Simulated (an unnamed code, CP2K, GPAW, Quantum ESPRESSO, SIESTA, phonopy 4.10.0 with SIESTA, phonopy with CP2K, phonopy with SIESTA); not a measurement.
# Sc2C (P-3m1): zone-centre modes from displaced atoms, part 2 of 3

Wanted: relaxed cell and Γ modes of Sc2C (P-3m1), from more than one program.

unnamed code; DFT LDA, scalar-relativistic, plane waves, PAW (first level; the others are named where they enter).

So far. Step 5 (Tight relaxation): Little changed from the start: no atom moved by 0.005 Å and no cell edge by 0.1 %.

### 6. Linear response in the unnamed code

Linear response needs no supercell and no finite shift, so it serves as the reference.

Input file input.yaml:

```yaml
crystal:
  lattice:
    - [3.2380292148, 0.0, 0.0]
    - [-1.6190146074, 2.8042155582, 0.0]
    - [0.0, 0.0, 28.6]
  atoms:
    - { symbol: C, position: [0.0, 0.0, 0.3496503497] }
    - { symbol: Sc, position: [0.3333333333, 0.6666666667, 0.3916199276] }
    - { symbol: Sc, position: [0.6666666667, 0.3333333333, 0.3076807717] }
  periodic: [true, true, false]
kpoints:
  mp_grid: { grid: [12, 12, 1] }
hamiltonian:
  xc: lda
scf:
  occupations: { method: fermi_dirac, width: 0.1 }
output:
  eigenvalues: true
phonons:
  method: dfpt
```

The run is started by

```bash
$ dft run input.yaml --threads 2 --pin off --max-ram 5120MiB --backend cpu --events-out ev --progress --plain --runs-dir out
```

Numbers of over 12 decimals in the logs are rounded to 6 here.

The log of the run:

```text
Warning: crystal.symmetry: narrowed to the stabiliser of the run's FFT grids — unitary ops 12 → 6. A phonons.method: dfpt run fills in the rows of the dynamical matrix that it does not solve by its symmetry operations, which is exact only for operations that map its FFT grids onto themselves: filled in by any other, the frequencies could depend on the order in which like atoms are typed, or, by more than the grids' own error, on where the crystal sits among the grids' points. Excluded: 6 operations. The run can therefore solve more perturbations, solve them on more k-points, or both, and cost more. [rest of the remark cut]
[...]
Crystal: 3 atoms, lattice volume = 259.692 Å³
Basis set: ecut = 420 eV, 5159 PW (Γ), exchange–correlation on 48×48×384 points (8 copies of the dense FFT grid, shifted against one another)
Bands: 17, of which v1, the nominal top of the filled ones, is band 13 counted from 1 (12 counted from 0)
Symmetry: 12 space group operations
k-points: 43 of 144 (irreducible under 2 space group operations, time reversal used)
[...]
SCF iter   1: F=—  HF=-4421.298072 eV  |F-HF|=—  |Δ(HF+E_count)|=         —  Δρ=4.05e-3  dr2=1.30e-1  ethr=1.77e-3  ⟨swp⟩=8.5  Hψ=4789  notcnv=0
[...]
SCF iter  10: F=-4421.281897 eV  HF=-4421.281897 eV  |F-HF|=3.21e-10  |Δ(HF+E_count)|=   4.24e-9  Δρ=4.93e-8  dr2=5.19e-12  ethr=1.00e-12  ⟨swp⟩=9.4  Hψ=5953  notcnv=0
SCF 1 converged in 10 iterations: F = -4421.281897 eV  dr2 = 5.19e-12
[...]
DFPT response loops at Γ: preconditioner auto → none (partly filled bands, converged f_vac=0.724); β = 0.50; Broyden in place of MSR1
SCF converged after 10 iterations
Free energy (F): -4421.281897 eV
[...]
Internal energy: -4421.167359 eV  (E = F + TS)
E sigma→0 (E₀):  -4421.224628 eV
Entropy (-TS):   -0.114538 eV (-38.179 meV/atom)
Fermi energy:    -4.217242 eV
[...]
--- Band table (eV; the first three rows and the last of 43) ---
  k-point 0: bands = [... 9 lower, -8.6831, -5.8963, -5.8963, -5.2361, -4.5696, -2.8732, -2.5603, -2.5603]
  k-point 1: bands = [... 9 lower, -8.5373, -6.2091, -5.8750, -5.0059, -4.5292, -2.8491, -2.7534, -2.4636]
  k-point 2: bands = [... 9 lower, -8.1355, -6.7266, -5.8319, -4.7085, -4.3883, -3.3198, -2.6653, -2.2065]
  k-point 42: bands = [... 9 lower, -7.4985, -6.6596, -6.4028, -4.1024, -3.8735, -3.2980, -2.6891, -1.4980]
--- Phonons (Γ-DFPT): 6 representative perturbations + reference, on 43 of 144 k-points (Σ response iterations 29) ---
  ASR residual: 2.008e-4 → 0.000e0 eV/Å²; symmetrization residual: 6.825e-6 eV/Å²
  The last average, over the group as it would stand without the narrowing to the FFT grids, took up to 3.253e-7 eV/Å² of the zone centre's force constants
  ASR residual per site (eV/Å²): 2.13e-5 2.01e-4 2.00e-4
  Γ frequencies (cm⁻¹): 0.00 0.00 0.00 220.93 220.93 303.25 355.85 507.16 507.16
  non-analytic LO–TO correction: not included (Born effective charges unavailable; polar crystals: no LO–TO splitting at Γ)
```

It took 79 s on 2 threads of Arm Neoverse V1, shared host; peak memory 0.99 GiB.

Worked out from the results:

```
sum-rule residual before enforcement             : 2.01e-4 eV/Å²
highest optical zone-centre mode (no LO-TO term) : 507.2 cm⁻¹
lowest optical zone-centre mode                  : 220.9 cm⁻¹
```

No LO-TO term; unit eigenvectors of the mass-weighted matrix. Modes at Γ, with each element's share of the kinetic energy:

```csv
mode,frequency (cm⁻¹),C %,Sc %
1,0.0,12,88
2,0.0,12,88
3,0.0,12,88
4,220.9,0,100
5,220.9,0,100
6,303.3,0,100
7,355.8,88,12
8,507.2,88,12
9,507.2,88,12
```

Displacements in mode 4 (220.9 cm⁻¹), the largest set to 1:
```
C1   0.00  0.00  0.00
Sc2 -0.02  1.00  0.00
Sc3  0.02 -1.00  0.00
```

Displacements in mode 8 (507.2 cm⁻¹), the largest set to 1:
```
C1   0.00  1.00  0.00
Sc2  0.00 -0.13  0.00
Sc3  0.00 -0.13  0.00
```

The lowest optical mode at Γ lies at 221 cm⁻¹.

### 7. Relaxing the atoms, Quantum ESPRESSO LDA

The cell is kept, and the atoms are brought to rest at this level, so that the force constants belong to its own geometry. Plane waves with JTH PAW potentials: the basis doesn't move with the atoms and converges with the cutoff.

This step: DFT LDA, scalar-relativistic, plane waves, JTH PAW pseudopotentials (Quantum ESPRESSO 7.5).

Input file relax.py:

```python
import os
import numpy as np
from ase.io import read, write
from ase.calculators.espresso import Espresso, EspressoProfile
from ase.constraints import FixSymmetry
from ase.optimize import BFGS

def calculator(label):
    return Espresso(profile=EspressoProfile(command='mpirun -n 2 pw.x -nk 2', pseudo_dir=os.path.abspath('pseudo')), directory=label,
                    pseudopotentials={'C': 'C.upf', 'Sc': 'Sc.upf'}, kpts=(12, 12, 1),
                    input_data=dict(ecutwfc=50.0, ecutrho=250.0, occupations='smearing', smearing='fd', degauss=0.00735, conv_thr=1e-10,
                                    mixing_beta=0.7, electron_maxstep=200, tprnfor=True, tstress=False))

atoms = read('POSCAR')
atoms.set_constraint(FixSymmetry(atoms, symprec=1e-3))
atoms.calc = calculator('relax')
opt = BFGS(atoms, trajectory='relax.traj')
if not opt.run(fmax=0.002, steps=80):
    raise RuntimeError('relaxation not converged')
print('cell', atoms.cell.cellpar().round(4), 'volume per atom', round(atoms.get_volume() / len(atoms), 4))
```

Input file POSCAR:

```
C  Sc
 1.0000000000000000
     3.2380292147630518    0.0000000000000000    0.0000000000000000
    -1.6190146073815259    2.8042155581809802    0.0000000000000000
     0.0000000000000000    0.0000000000000000   28.6000000000000014
 C   Sc 
   1   2
Direct
  0.0000000000000000 -0.0000000000000000  0.3496503496666666
  0.3333333333333334  0.6666666666666667  0.3916199276239005
  0.6666666666666665  0.3333333333333334  0.3076807717094327
```

The run is started by

```bash
$ python relax.py
```

The log of the run:

```text
[clock times left out]
Step          Energy          fmax
BFGS:    0    -4418.147883        0.011095
BFGS:    1    -4418.147886        0.008463
BFGS:    2    -4418.147890        0.001049
cell [  3.238   3.238  28.6    90.     90.    120.   ] volume per atom 86.5639
```

Hardly anything moved in the relaxation; the energy changed by under 0.2 meV an atom.

The free energy falls by 0.0 meV an atom, and the optimiser's largest gradient ends at 0.001 eV/Å.

### 8. Forces on displaced atoms, Quantum ESPRESSO LDA

At the zone centre all cells move alike, so single atoms of the unit cell are moved, by 0.03 Å along the few directions that symmetry leaves unlike. In this tall cell the chosen directions point almost along c, so the in-plane shifts are only some thousandths of an Å and the in-plane and shear modes carry more noise.

Input file forces.py:

```python
import os
import numpy as np
from ase.io import read, write
from ase.calculators.espresso import Espresso, EspressoProfile
from glob import glob

def calculator(label):
    return Espresso(profile=EspressoProfile(command='mpirun -n 2 pw.x -nk 2', pseudo_dir=os.path.abspath('pseudo')), directory=label,
                    pseudopotentials={'C': 'C.upf', 'Sc': 'Sc.upf'}, kpts=(12, 12, 1),
                    input_data=dict(ecutwfc=50.0, ecutrho=250.0, occupations='smearing', smearing='fd', degauss=0.00735, conv_thr=1e-10,
                                    mixing_beta=0.7, electron_maxstep=200, tprnfor=True, tstress=False))

forces = []
for name in sorted(glob('POSCAR-*')):
    atoms = read(name, format='vasp')
    atoms.calc = calculator(name.replace('POSCAR', 'disp'))
    forces.append(atoms.get_forces())
    print(name, 'energy', round(atoms.get_potential_energy(), 6), 'eV  largest force', round(float(abs(forces[-1]).max()), 5), 'eV/A', flush=True)
np.save('forces.npy', np.array(forces))
```

Input file POSCAR:

```
C  Sc
 1.0000000000000000
     3.2380292315257480    0.0000000000000000    0.0000000000000000
    -1.6190146157628740    2.8042155726979012    0.0000000000000000
     0.0000000000000000    0.0000000000000000   28.5999999999999979
 C   Sc 
   1   2
Direct
  0.0000000000000000  0.0000000000000000  0.3496503000000001
  0.3333333333333334  0.6666666666666667  0.3915965500000001
  0.6666666666666666  0.3333333333333334  0.3077040500000001
```

Input file displace.py:

```python
import phonopy
from phonopy.interface.calculator import read_crystal_structure, write_supercells_with_displacements

cell, info = read_crystal_structure('POSCAR', interface_mode='vasp')
ph = phonopy.Phonopy(cell, supercell_matrix=[1, 1, 1], primitive_matrix='P')
ph.generate_displacements(distance=0.03)
write_supercells_with_displacements('vasp', ph.supercell, ph.supercells_with_displacements)
ph.save('phonopy_disp.yaml')
print(len(ph.supercells_with_displacements), 'displaced supercells of', len(ph.supercell), 'atoms')
```

The run is started by

```bash
$ python displace.py
$ python forces.py
```

The log of the run:

```text
POSCAR-001 energy -4418.145612 eV  largest force 0.14983 eV/A
```

Hardware: 2 MPI ranks.

The run was cut off at its time limit.

The time allotted to this level ran out, so this level gives no phonons.

### 9. Relaxing the atoms, GPAW LDA dzp

The cell is kept, and the atoms are brought to rest at this level, so that the force constants belong to its own geometry. Atomic orbitals (dzp) on a grid make a smaller and less complete basis than plane waves.

This step: DFT LDA, scalar-relativistic, numerical atomic orbitals (dzp), GPAW PAW setups (GPAW 26.7.0).

Input file relax.py:

```python
import os
import numpy as np
from ase.io import read, write
from gpaw import GPAW, FermiDirac
from ase.constraints import FixSymmetry
from ase.optimize import BFGS

def calculator(label):
    return GPAW(mode='lcao', basis='dzp', h=0.18, xc='LDA', kpts={'size': (12, 12, 1), 'gamma': True},
                occupations=FermiDirac(0.1), convergence={'density': 1e-7}, maxiter=200, txt=label + '.txt')

atoms = read('POSCAR')
atoms.set_constraint(FixSymmetry(atoms, symprec=1e-3))
atoms.calc = calculator('relax')
opt = BFGS(atoms, trajectory='relax.traj')
if not opt.run(fmax=0.002, steps=80):
    raise RuntimeError('relaxation not converged')
print('cell', atoms.cell.cellpar().round(4), 'volume per atom', round(atoms.get_volume() / len(atoms), 4))
```

Input file POSCAR:

```
C  Sc
 1.0000000000000000
     3.2380292147630518    0.0000000000000000    0.0000000000000000
    -1.6190146073815259    2.8042155581809802    0.0000000000000000
     0.0000000000000000    0.0000000000000000   28.6000000000000014
 C   Sc 
   1   2
Direct
  0.0000000000000000 -0.0000000000000000  0.3496503496666666
  0.3333333333333334  0.6666666666666667  0.3916199276239005
  0.6666666666666665  0.3333333333333334  0.3076807717094327
```

The run is started by

```bash
$ mpirun -n 2 gpaw python relax.py
```

The log of the run:

```text
[clock times left out]
Step          Energy          fmax
BFGS:    0      -20.178992        0.161446
BFGS:    1      -20.179653        0.125311
```

The run was cut off at its time limit.

The time allotted to this level ran out, so this level gives no phonons.

### 10. Atoms to rest in the given cell, SIESTA LDA DZP

The cell is kept, and the atoms are brought to rest at this level, so that the force constants belong to its own geometry. Strictly confined atomic orbitals (DZP) keep the basis small; forces then carry an error of the basis and a ripple from the real-space grid.

This step: DFT LDA, numerical atomic orbitals (DZP), PseudoDojo norm-conserving pseudopotentials converted to PSML (SIESTA 5.4.2).

Input file relax.py:

```python
import os
import numpy as np
from ase.io import read, write
from ase.units import Rydberg
from ase.calculators.siesta import Siesta
from ase.calculators.siesta.parameters import Species
from ase.constraints import FixSymmetry
from ase.optimize import BFGS

def calculator(label):
    return Siesta(label='siesta', directory=label, command='mpirun -n 2 siesta < PREFIX.fdf > PREFIX.out', xc='PW92', basis_set='DZP',
                  energy_shift=0.002 * Rydberg, mesh_cutoff=400 * Rydberg, spin='non-polarized', pseudo_path=os.path.abspath('pseudo'), symlink_pseudos=True,
                  species=[Species(symbol=e, basis_set='DZP', pseudopotential=e + '.psml') for e in ['C', 'Sc']],
                  fdf_arguments={'kgrid.MonkhorstPack': ['12 0 0 0.0', '0 12 0 0.0', '0 0 1 0.0'], 'SCF.DM.Tolerance': 1e-6, 'MaxSCFIterations': 200, 'SCF.MustConverge': True,
                                 'ElectronicTemperature': '0.1 eV', 'SCF.Mixer.Weight': 0.2, 'SCF.Mixer.History': 8, 'Diag.ParallelOverK': True})

atoms = read('POSCAR')
atoms.set_constraint(FixSymmetry(atoms, symprec=1e-3))
atoms.calc = calculator('relax')
opt = BFGS(atoms, trajectory='relax.traj')
if not opt.run(fmax=0.002, steps=80):
    raise RuntimeError('relaxation not converged')
print('cell', atoms.cell.cellpar().round(4), 'volume per atom', round(atoms.get_volume() / len(atoms), 4))
```

POSCAR is that of step 9.

The run is started by

```bash
$ python relax.py
```

The log of the run:

```text
[clock times left out]
Step          Energy          fmax
BFGS:    0    -2795.955509        0.104467
BFGS:    1    -2795.955787        0.081192
BFGS:    2    -2795.956212        0.000120
cell [  3.238   3.238  28.6    90.     90.    120.   ] volume per atom 86.5639
```

Hardware: 2 MPI ranks.

Relaxation path:

```csv
step,energy less that of the first step (eV),largest force (eV/Å)
1,0.0000,0.1045
2,-0.0003,0.0812
3,-0.0007,0.0001
```

The relaxed structure:

```
C Sc
1.0
     3.23803    0.00000    0.00000
    -1.61901    2.80422    0.00000
     0.00000    0.00000   28.60000
C Sc
1 2
Direct
  0.00000 0.00000 0.34965
  0.33333 0.66667 0.39185
  0.66667 0.33333 0.30745
```

The free energy falls by 0.2 meV an atom, and the optimiser's largest gradient ends at 1.2e-4 eV/Å.

### 11. Displaced cells, SIESTA LDA DZP

In this tall cell the chosen directions point almost along c, so the in-plane shifts are only some thousandths of an Å and the in-plane and shear modes carry more noise.

Input file forces.py:

```python
import os
import numpy as np
from ase.io import read, write
from ase.units import Rydberg
from ase.calculators.siesta import Siesta
from ase.calculators.siesta.parameters import Species
from glob import glob

def calculator(label):
    return Siesta(label='siesta', directory=label, command='mpirun -n 2 siesta < PREFIX.fdf > PREFIX.out', xc='PW92', basis_set='DZP',
                  energy_shift=0.002 * Rydberg, mesh_cutoff=400 * Rydberg, spin='non-polarized', pseudo_path=os.path.abspath('pseudo'), symlink_pseudos=True,
                  species=[Species(symbol=e, basis_set='DZP', pseudopotential=e + '.psml') for e in ['C', 'Sc']],
                  fdf_arguments={'kgrid.MonkhorstPack': ['12 0 0 0.0', '0 12 0 0.0', '0 0 1 0.0'], 'SCF.DM.Tolerance': 1e-6, 'MaxSCFIterations': 200, 'SCF.MustConverge': True,
                                 'ElectronicTemperature': '0.1 eV', 'SCF.Mixer.Weight': 0.2, 'SCF.Mixer.History': 8, 'Diag.ParallelOverK': True})

forces = []
for name in sorted(glob('POSCAR-*')):
    atoms = read(name, format='vasp')
    atoms.calc = calculator(name.replace('POSCAR', 'disp'))
    forces.append(atoms.get_forces())
    print(name, 'energy', round(atoms.get_potential_energy(), 6), 'eV  largest force', round(float(abs(forces[-1]).max()), 5), 'eV/A', flush=True)
np.save('forces.npy', np.array(forces))
```

Input file POSCAR:

```
C  Sc
 1.0000000000000000
     3.2380292315257480    0.0000000000000000    0.0000000000000000
    -1.6190146157628740    2.8042155726979012    0.0000000000000000
     0.0000000000000000    0.0000000000000000   28.5999999999999979
 C   Sc 
   1   2
Direct
  0.0000000000000000  0.0000000000000000  0.3496503000000001
  0.3333333333333334  0.6666666666666667  0.3918540500000001
  0.6666666666666666  0.3333333333333334  0.3074465500000001
```

displace.py is that of step 8.

The run is started by

```bash
$ python displace.py
$ python forces.py
```

The log of the run:

```text
POSCAR-001 energy -2795.840754 eV  largest force 0.15264 eV/A
POSCAR-002 energy -2795.840282 eV  largest force 0.27091 eV/A
POSCAR-003 energy -2795.836609 eV  largest force 0.2726 eV/A
```

The largest force components lie between 0.15 and 0.27 eV/Å.

### 12. Force constants by phonopy, SIESTA LDA DZP

Forces over shifts give the constants, symmetry fills in the rest, and the drift of the forces is removed so that the acoustic modes vanish at Γ.

Input file phonons.py:

```python
import numpy as np
import phonopy

ph = phonopy.load('phonopy_disp.yaml', produce_fc=False, is_nac=False)
f = np.load('forces.npy')
ph.forces = f - f.mean(axis=1, keepdims=True)
ph.produce_force_constants()
ph.symmetrize_force_constants()
ph.run_qpoints([[0, 0, 0]])
print('THz', np.round(ph.qpoints.frequencies[0], 3))
ph.set_irreps([0, 0, 0], degeneracy_tolerance=0.05)
ph.show_irreps()
```

The run is started by

```bash
$ python phonons.py
```

The log of the run:

```text
THz [ 0.     0.     0.     6.666  6.666  9.228 10.886 15.386 15.386]

-------------------------------
  Irreducible representations
-------------------------------
q-point: [0. 0. 0.]
Point group: -3m
Point group at q-point: -3m

Original rotation matrices:

     1         2         3         4         5         6
 --------  --------  --------  --------  --------  --------
  1  0  0  -1  0  0   0 -1  0   0  1  0  -1  1  0   1 -1  0
  0  1  0   0 -1  0   1 -1  0  -1  1  0  -1  0  0   1  0  0
  0  0  1   0  0 -1   0  0  1   0  0 -1   0  0  1   0  0 -1

     7         8         9        10        11        12
 --------  --------  --------  --------  --------  --------
  0  1  0   0 -1  0   1 -1  0  -1  1  0  -1  0  0   1  0  0
  1  0  0  -1  0  0   0 -1  0   0  1  0  -1  1  0   1 -1  0
  0  0 -1   0  0  1   0  0 -1   0  0  1   0  0 -1   0  0  1

Transformation matrix:

 1.000  0.000  0.000
 0.000  1.000  0.000
 0.000  0.000  1.000

Rotation matrices after transformation matrix:

     E         i        C3        S6        C3        S6
 --------  --------  --------  --------  --------  --------
  1  0  0  -1  0  0   0 -1  0   0  1  0  -1  1  0   1 -1  0
  0  1  0   0 -1  0   1 -1  0  -1  1  0  -1  0  0   1  0  0
  0  0  1   0  0 -1   0  0  1   0  0 -1   0  0  1   0  0 -1

    C2'       sgd       C2'       sgd       C2'       sgd
 --------  --------  --------  --------  --------  --------
  0  1  0   0 -1  0   1 -1  0  -1  1  0  -1  0  0   1  0  0
  1  0  0  -1  0  0   0 -1  0   0  1  0  -1  1  0   1 -1  0
  0  0 -1   0  0  1   0  0 -1   0  0  1   0  0 -1   0  0  1

Character table:

  1 (  -0.000): Not found. Try adjusting tolerance value in IRREPS.
    ( 3,   0.0) ( 3, 180.0) ( 0,   0.0) ( 0,   0.0) ( 0,   0.0) ( 0,   0.0)
    ( 1, 180.0) ( 1,   0.0) ( 1, 180.0) ( 1,   0.0) ( 1, 180.0) ( 1,   0.0)

  4 (   6.666): Eg
    ( 2,   0.0) ( 2,   0.0) ( 1, 180.0) ( 1, 180.0) ( 1, 180.0) ( 1, 180.0)
    ( 0,   0.0) ( 0,   0.0) ( 0,   0.0) ( 0,   0.0) ( 0,   0.0) ( 0,   0.0)

  6 (   9.228): A1g
    ( 1,   0.0) ( 1,   0.0) ( 1,   0.0) ( 1,   0.0) ( 1,   0.0) ( 1,   0.0)
    ( 1,   0.0) ( 1,   0.0) ( 1,   0.0) ( 1,   0.0) ( 1,   0.0) ( 1,   0.0)

  7 (  10.886): A2u
    ( 1,   0.0) ( 1, 180.0) ( 1,   0.0) ( 1, 180.0) ( 1,   0.0) ( 1, 180.0)
    ( 1, 180.0) ( 1,   0.0) ( 1, 180.0) ( 1,   0.0) ( 1, 180.0) ( 1,   0.0)

  8 (  15.386): Eu
    ( 2,   0.0) ( 2, 180.0) ( 1, 180.0) ( 1,   0.0) ( 1, 180.0) ( 1,   0.0)
    ( 0,   0.0) ( 0,   0.0) ( 0,   0.0) ( 0,   0.0) ( 0,   0.0) ( 0,   0.0)
```

Numbers from this step:

- highest optical zone-centre mode (no LO-TO term): 513.2 cm⁻¹
- lowest optical zone-centre mode: 222.3 cm⁻¹

No LO-TO term; unit eigenvectors of the mass-weighted matrix. The modes at Γ (shares of kinetic energy by element, %):

```csv
mode,frequency (cm⁻¹),C %,Sc %
1,0.0,12,88
2,0.0,12,88
3,0.0,12,88
4,222.3,0,100
5,222.3,0,100
6,307.8,0,100
7,363.1,88,12
8,513.2,88,12
9,513.2,88,12
```

The highest optical mode goes from 507 cm⁻¹ in the first level to 513 cm⁻¹ in the same cell.

### 13. Side by side: unnamed-code LDA and SIESTA LDA DZP

Modes are matched by rank at each shared wavevector, so modes of unlike symmetry can be paired where their order differs.

Numbers from this step:

| Quantity | Value |
| --- | --- |
| root-mean-square difference | 5.01 cm⁻¹ |
| largest difference | 7.25 cm⁻¹ |

Mode numbers are those of the first run; the acoustic modes at Γ are left out. Frequencies side by side, by row:

```csv
q (reciprocal lattice),mode,unnamed-code LDA (cm⁻¹),SIESTA LDA DZP (cm⁻¹)
0 0 0,4,220.9,222.3
0 0 0,5,220.9,222.3
0 0 0,6,303.2,307.8
0 0 0,7,355.9,363.1
0 0 0,8,507.2,513.2
0 0 0,9,507.2,513.2
```

The largest difference on the solved modes is 7.2 cm⁻¹, 1.4 % of the first level's highest frequency, between 356 and 363 cm⁻¹ as paired by rank.

[end of part 2 of 3]

[Host names and launcher messages were left out of these logs when they were recorded.]

[Logs are printed without paths, hosts, clocks, repeated set-up lines and the standing remarks that a program may print on its own settings, such as how far it seeks lower states.]

[Hosts, paths, dates, database ids (printed as entryN), source tags and the programs' standing remarks are cut or masked in the printed files.]
